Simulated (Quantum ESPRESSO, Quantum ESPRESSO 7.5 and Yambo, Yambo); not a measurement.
# GaN (honeycomb monolayer): one start, several treatments of the self-energy

Wanted: the gap of GaN (honeycomb monolayer) under several approximations, with cost.

Method: PBE and many-body steps on it, plane waves, in Quantum ESPRESSO 7.5 and Yambo 5.3.0.

### Step 1. The starting structure

The cell holds 2 atoms: 1 Ga and 1 N. Cell: a = 3.214 Å, b = 3.214 Å, c = 14.000 Å, α = 90.0°, β = 90.0°, γ = 120.0°. Vacuum lies along c.

The structure was relaxed with PBE. The runs that relaxed it are not among those shown.

### Step 2. Empty states on the mesh, 9×9×1 mesh, 341 bands

This step: Quantum ESPRESSO 7.5; DFT, PBE, plane waves, norm-conserving pseudopotentials.

The sums over transitions need many empty states on a uniform mesh; this step solves for them.

File pw.in:

```
&control
  calculation = 'nscf'
  prefix = 'x'
  outdir = 'o'
  pseudo_dir = 'pseudo'
/
&system
  ibrav = 0
  nat = 2
  ntyp = 2
  ecutwfc = 104.0
  nbnd = 341
  force_symmorphic = .true.
/
&electrons
  conv_thr = 1e-9
  electron_maxstep = 80
  diago_full_acc = .true.
  diago_thr_init = 5e-6
/
ATOMIC_SPECIES
  Ga 69.723 Ga.upf
  N 14.007 N.upf
CELL_PARAMETERS angstrom
  3.2137349432 0.0000000002 0.0000000000
  -1.6068674718 2.7831761017 0.0000000000
  0.0000000000 0.0000000000 14.0000000000
ATOMIC_POSITIONS crystal
  Ga 0.3333333333 0.6666666667 0.5000451249
  N 0.6666666667 0.3333333333 0.4999548751
K_POINTS automatic
  9 9 1 0 0 0
```

Launch:

```sh
OMP_NUM_THREADS=1 mpirun -n 8 pw.x -nk 4 -in pw.in > pw.out
```

The log of the run:

```text
Program PWSCF v.7.5 starts

     This program is part of the open-source Quantum ESPRESSO suite
     for quantum simulation of materials; please cite
         "P. Giannozzi et al., J. Phys.:Condens. Matter 21 395502 (2009);
         "P. Giannozzi et al., J. Phys.:Condens. Matter 29 465901 (2017);
         "P. Giannozzi et al., J. Chem. Phys. 152 154105 (2020);
     in publications or presentations arising from this work. More details at

     Atomic positions and unit cell read from directory:
     o/x.save/

     Message from routine setup:
[...]
33.0862  34.6001  34.7578  34.7927  35.2910  35.6855  35.9259  36.1599
     [... 31 further rows ...]
   106.2982 106.8264 107.0212 107.1564 107.3256 107.3536 107.4038 107.4075
   107.7242 107.8336 107.9934 108.0623 108.0820

          k =-0.0000 0.3849 0.0000 ( 15145 PWs)   bands (ev):

     [... further k-points ...]

     highest occupied, lowest unoccupied level (ev):    -2.2617   -0.1006

     XML data file, pseudopotentials, collected wavefunctions

=------------------------------------------------------------------------------=
   JOB DONE.
=------------------------------------------------------------------------------=
```

Elapsed: 1.9 min, on 8 MPI ranks of Arm Neoverse V2, shared host; peak memory 2.2 GiB; 14 min of CPU time.

Numbers from this step:

- gap: 2.161 eV
- k of the valence top: 0.3333, 0.3333, 0
- k of the conduction bottom: 0, 0, 0
- least direct gap: 2.484 eV
- k points computed: 12
- lowest point of the top converged band, above the valence top: 109.9278 eV

On this mesh the gap is 2.161 eV.

The density comes from a self-consistent run that is not shown.

### Step 3. Conversion and set-up

This step: Yambo 5.3.0; conversion and set-up on PBE, plane waves, norm-conserving pseudopotentials.

The states are converted to the many-body program's format and the q mesh is built.

Launch:

```sh
(cd o/x.save; p2y > p2y.log; mv SAVE ../..); yambo > setup.log
```

The log of the run:

```text
 Yambo, version 5.3.0

 [02] CORE Variables Setup
 =========================

  [02.01] Unit cells
  ==================

  Cell kind             :  HCP
  Atoms in the cell     :  Ga  N
  number of Ga atoms    :  1
  number of N  atoms    :  1

  List of atomic masses
  Mass of Ga    :  69.72300
  Mass of N     :  14.00700

  List of atomic coordinates    : [cc]
  Ga1       : -0.55562E-09   3.5063       13.229      order 1
  N1       :   3.03654   1.75315  13.22689  order 2

  Alat factors          :   6.07308   5.25944  26.45617 [a.u.]
  Direct lattice volume :  845.0363 [a.u.]
[...]
K/Q-points units:
 rlu = crystal or reduced units; cc = cartesian coordinates; iku = interal k-units

 Q [ 1]         [rlu]:  0.000000  0.000000  0.000000
 Q [ 2]         [rlu]:  0.77524E-17  0.11111       0.0000
 Q [ 3]         [rlu]:  0.15505E-16  0.22222       0.0000
[...]
Q [ 8]         [rlu]:  0.111111  0.333333  0.000000
 Q [ 9]         [rlu]:  0.111111  0.444444  0.000000
 Q [10]         [rlu]:  0.222222  0.222222  0.000000
 Q [11]         [rlu]:  0.222222  0.333333  0.000000
 Q [12]         [rlu]:  0.333333  0.333333  0.000000

  [03.01] X indexes
  =================

   [03.01.01] Sigma indexes
   ========================

 [06] Game Over & Game summary
```

### Step 4. G0W0, Godby-Needs plasmon pole

G0W0 replaces the xc potential by the self-energy, built once from these orbitals. Only a window of levels is corrected, while the sums run over the empty bands that the input names.

This step: G0W0 on PBE, plane waves, norm-conserving pseudopotentials.

File gw2.in:

```
HF_and_locXC
gw0
dyson
ppa
em1d
rim_cut
rim_w
RandQpts= 3000000
RandGvec= 100 RL
CUTGeo= "slab z"
RandGvecW= 9 RL
EXXRLvcs= 104 Ry
VXCRLvcs= 416 Ry
Chimod= "HARTREE"
% BndsRnXp
 1 | 165 |
%
NGsBlkXp= 13 Ry
% LongDrXp
 1 | 1 | 0 |
%
% GbndRnge
 1 | 165 |
%
DysSolver= "n"
ExtendOut
PPAPntXp= 27.21138 eV
% QPkrange
 12 | 12 | 12 | 15 |
 1 | 1 | 12 | 15 |
%
```

Launch:

```sh
OMP_NUM_THREADS=1 mpirun -n 8 yambo -F gw2.in -J gw2 -C gw2 > gw2.log
```

The log of the run:

```text
 Yambo, version 5.3.0

 [02] CORE Variables Setup
 =========================

  [... cell, symmetries and grids as in the set-up ...]

  [02.05] Energies & Occupations
  ==============================

  [X] === General ===
  [X] Electronic Temperature                        :  0.000000  0.000000 [eV K]
  [X] Bosonic    Temperature                        :  0.000000  0.000000 [eV K]
  [X] Finite Temperature mode                       : no
  [X] El. density                                   :  0.20763E+24 [cm-3]
  [X] Fermi Level                                   : -2.261717 [eV]

  [X] === Gaps and Widths ===
  [X] Conduction Band Min                           :  2.161126 [eV]
  [X] Valence Band Max                              :  0.000000 [eV]
  [X] Filled Bands                                  :  13
  [X] Empty Bands                                   :    14   341
  [X] Direct Gap                                    :  2.483804 [eV]
  [X] Direct Gap localized at k                     :  1
  [X] Indirect Gap                                  :  2.161126 [eV]
  [X] Indirect Gap between kpts                     :  12   1
  [X] Last valence band width                       :  1.344844 [eV]
  [X] 1st conduction band width                     :  3.099752 [eV]

 [03] Transferred momenta grid and indexing
 ==========================================

 IBZ Q-points                                      :  12
 BZ  Q-points                                      :   81

 K/Q-points units:
 rlu = crystal or reduced units; cc = cartesian coordinates; iku = interal k-units

 Q [ 1]         [rlu]:  0.000000  0.000000  0.000000
 Q [ 2]         [rlu]:  0.77524E-17  0.11111       0.0000
 Q [ 3]         [rlu]:  0.15505E-16  0.22222       0.0000
 Q [ 4]         [rlu]:  0.23257E-16  0.33333       0.0000
 Q [ 5]         [rlu]:  0.31009E-16  0.44444       0.0000
 Q [ 6]         [rlu]:  0.111111  0.111111  0.000000
 Q [ 7]         [rlu]:  0.111111  0.222222  0.000000
 Q [ 8]         [rlu]:  0.111111  0.333333  0.000000
 Q [ 9]         [rlu]:  0.111111  0.444444  0.000000
 Q [10]         [rlu]:  0.222222  0.222222  0.000000
 Q [11]         [rlu]:  0.222222  0.333333  0.000000
 Q [12]         [rlu]:  0.333333  0.333333  0.000000

 [04] Coloumb potential Random Integration (RIM)
 ===============================================

 Performing RIM of v_slab

  [04.01] RIM initialization
  ==========================

  * Diagonal components only detected *

  8 x (sBL volume)        :  0.028991 [a.u.]
  sBZ random points       :  3000000
  Points outside the sBZ  :  24000829
  RL volume               :  0.293538 [a.u.]
  Integrated volume       :  0.293528 [a.u.]

  [04.02] RIM integrals
  =====================

  Gamma point sphere radius             :  0.031168 [a.u.]
  Points outside the sphere             :  2398884
  [Int_sBZ(q=0) 1/q^2]*(Vol_sBZ)^(-1/3) =:  7.241176
                                 should be <:  7.795600

  Summary of Coulomb integrals for non-metallic bands |Q|[au] RIM/Bare

  Q [1] 0.100000E-4 0.928880 * Q [2] 0.132739 0.898976
  Q [6] 0.229910 0.987561 * Q [3] 0.265478 0.998838
  Q [7] 0.351194 1.008689 * Q [4] 0.398216 1.009571
  Q [10] 0.459821 1.008976 * Q [8] 0.478596 1.008693
  Q [5] 0.530955 1.007716 * Q [11] 0.578595 1.006767
  Q [9] 0.608285 1.006258 * Q [12] 0.689731 1.004985
  Non-periodic chartesian directions : none
  Optical renormalization            :  26.45617 [au]
  Polarizability dimension           : length

 [05] Coloumb potential CutOffslab
 =================================

 Cut directionsZ
 Slab Cutoff:Z
 Symmetry test passed : yes

 [WARNING] [Xp] User bands 1-165 break level degeneracy

 [06] Dipoles
 ============

  [06.01] Setup: observables and procedures
  =========================================

 [07] Dynamic Dielectric Matrix (PPA)
 ====================================

 [SLK-Inversion]  Pools        :  2
 [SLK-Inversion]  BLACS grid   :  2  2

 [WR./gw2//ndb.pp]---------------------------------------------------------------
[...]
<13|nlXC|13> = -22.86312  0.25900E-18 <13|lXC|13> = -19.30441  0.000000
 <14|nlXC|14> = -7.644917  0.40878E-17 <14|lXC|14> = -11.29833 -0.47204E-16
 <15|nlXC|15> = -2.402754  0.89836E-18 <15|lXC|15> = -4.591219  0.18882E-15

  Corrections @ K [12] :  [eV]
 <12|nlXC|12> = -19.52949  0.10198E-17 <12|lXC|12> = -14.71134  0.70806E-16
 <13|nlXC|13> = -20.24977 -0.63235E-17 <13|lXC|13> = -16.34786  0.18882E-15
 <14|nlXC|14> = -4.763776 -0.45693E-18 <14|lXC|14> = -9.160086 -0.47204E-16
 <15|nlXC|15> = -8.516403  0.37577E-19 <15|lXC|15> = -14.31518  0.000000

  [08.01] Hartree-Fock occupations report
  =======================================

  [Hartree-Fock] === General ===
  [Hartree-Fock] Electronic Temperature             :  0.000000  0.000000 [eV K]
  [Hartree-Fock] Bosonic    Temperature             :  0.000000  0.000000 [eV K]
  [Hartree-Fock] Finite Temperature mode            : no
  [Hartree-Fock] El. density                        :  0.20763E+24 [cm-3]
  [Hartree-Fock] Fermi Level                        : -2.261717 [eV]

  [Hartree-Fock] === Gaps and Widths ===
  [Hartree-Fock] Conduction Band Min                :  2.872162 [eV]
  [Hartree-Fock] Valence Band Max                   : -0.183529 [eV]
  [Hartree-Fock] Filled Bands                       :  13
  [Hartree-Fock] Empty Bands                        :    14   341
  [Hartree-Fock] Direct Gap                         :  3.437027 [eV]
  [Hartree-Fock] Direct Gap localized at k          :  2
  [Hartree-Fock] Indirect Gap                       :  3.055690 [eV]
  [Hartree-Fock] Indirect Gap between kpts          :  11   2
  [Hartree-Fock] Last valence band width            :  3.718378 [eV]
  [Hartree-Fock] 1st conduction band width          :  6.601744 [eV]

 [09] Dyson equation: Newton solver
 ==================================

  [09.01] RIM-W interpolation
  ===========================

  [WARNING] RIM-W works only for 2D semiconductors with slab cutoff
  Found compatible q grid: 2D
  q_min[ 1 ]:  0.11111      0.34872E-11   0.0000     [rlu]
   0.111111  0.055556  0.000000 [iku]
  q_min[ 2 ]:  0.77524E-17  0.11111       0.0000     [rlu]
  -0.79845E-11  0.11111       0.0000     [iku]
  G-vectors :   9
  G-vectors loaded:   61
  Number of interpolated frequencies:  2

  Evaluating coefficients q = 0
  Evaluating coefficients q = 0

  [09.02] RIM-W integrals
  =======================

  8 x (sBL volume)        :  0.028991 [a.u.]
  sBZ random points       :  3000000
  Points outside the sBZ  :  24000829
  RL volume               :  0.293538 [a.u.]
  Integrated volume       :  0.293528 [a.u.]

  [09.03] RIM integrals
  =====================

  Comparison between head Wc = W - v averages: < Wc > [au] RIM-W/RIM

   < -Wc [Q = 1] > 0.127632E-1 0.874765E-5 * < -Wc [Q = 2] > 0.003419 0.003314
   < -Wc [Q = 3] > 0.733069E-3 0.721390E-3 * < -Wc [Q = 4] > 0.257072E-3 0.254163E-3
   < -Wc [Q = 5] > 0.116426E-3 0.115510E-3 * < -Wc [Q = 6] > 0.001042 0.001023
   < -Wc [Q = 7] > 0.360971E-3 0.356739E-3 * < -Wc [Q = 8] > 0.156838E-3 0.155606E-3
   < -Wc [Q = 9] > 0.797988E-4 0.793468E-4 * < -Wc [Q = 10] > 0.176468E-3 0.175170E-3
   < -Wc [Q = 11] > 0.934467E-4 0.929876E-4 * < -Wc [Q = 12] > 0.568523E-4 0.566686E-4

  Comparison between head Wc = W - v averages: < Wc > [au] RIM-W/RIM

   < -Wc [G = 1,G`=0] > 0.127632E-1 0.874765E-5 * < -Wc [G = 2,G`=0] >-0.960305E-3  0.00000
   < -Wc [G = 3,G`=0] >-0.960305E-3  0.00000 * < -Wc [G = 4,G`=0] > 0.559801E-4  0.00000
   < -Wc [G = 5,G`=0] > 0.559801E-4  0.00000 * < -Wc [G = 6,G`=0] >-0.324898E-4  0.00000
   < -Wc [G = 7,G`=0] >-0.324898E-4  0.00000 * < -Wc [G = 8,G`=0] > 0.845031E-6  0.00000
   < -Wc [G = 9,G`=0] > 0.845031E-6  0.00000

 [10] G0W0 (W PPA)
 =================

 [  GW  ] Bands range     :    1  165
 [GW/PPA] G damping       :  0.100000 [eV]

 QP @ state[ 1 ] K range:  1  1
 QP @ state[ 1 ] b range:  12  15
 QP @ state[ 2 ] K range:  12  12
 QP @ state[ 2 ] b range:  12  15

  Sc/G bands                                       :    1  165
  Sc/G damping                                     :  0.100000 ev
  Sc bands terminator                              : no
  Sx RL components                                 :  15037

  QP @ state[ 1 ] K range                          :  1  1
  QP @ state[ 1 ] b range                          :  12  15
  QP @ state[ 2 ] K range                          :  12  12
  QP @ state[ 2 ] b range                          :  12  15
  GF energies kind                                 : Perdew, Burke & Ernzerhof(X)+Perdew, Burke & Ernzerhof(C)
  GF WF`s kind                                     : Perdew, Burke & Ernzerhof(X)+Perdew, Burke & Ernzerhof(C)
  Xs energies kind                                 : Perdew, Burke & Ernzerhof(X)+Perdew, Burke & Ernzerhof(C)
  Xs WF`s kind                                     : Perdew, Burke & Ernzerhof(X)+Perdew, Burke & Ernzerhof(C)

 [14] Game Over & Game summary
```

Numbers from this step:

```yaml
g0w0_gap_on_the_points_computed: 4.158 eV
starting_gap_on_the_mesh: 2.161 eV
k_of_the_valence_top: 0.3333, 0.3333, 0
k_of_the_conduction_bottom: 0, 0, 0
least_direct_g0w0_gap_on_the_computed_points: 4.369 eV
z_at_the_valence_top: 0.7703
z_at_the_conduction_bottom: 0.8309
```

The gap on the mesh goes from 2.16 eV to 4.16 eV, a correction of +2.00 eV.

(Continued in part 2 of 2.)

[Paths, hosts, dates, memory and timing lines, banners, echoed tables and standing remarks are left out of the program output.]

[Logs are printed without paths, hosts, clocks, repeated set-up lines and the standing remarks that a program may print on its own settings, such as how far it seeks lower states.]

[Runs of the session that timed out or met a known fault of the program may be left out.]

[Hosts, paths, dates, database ids (printed as entryN), source tags and the programs' standing remarks are cut or masked in the printed files.]
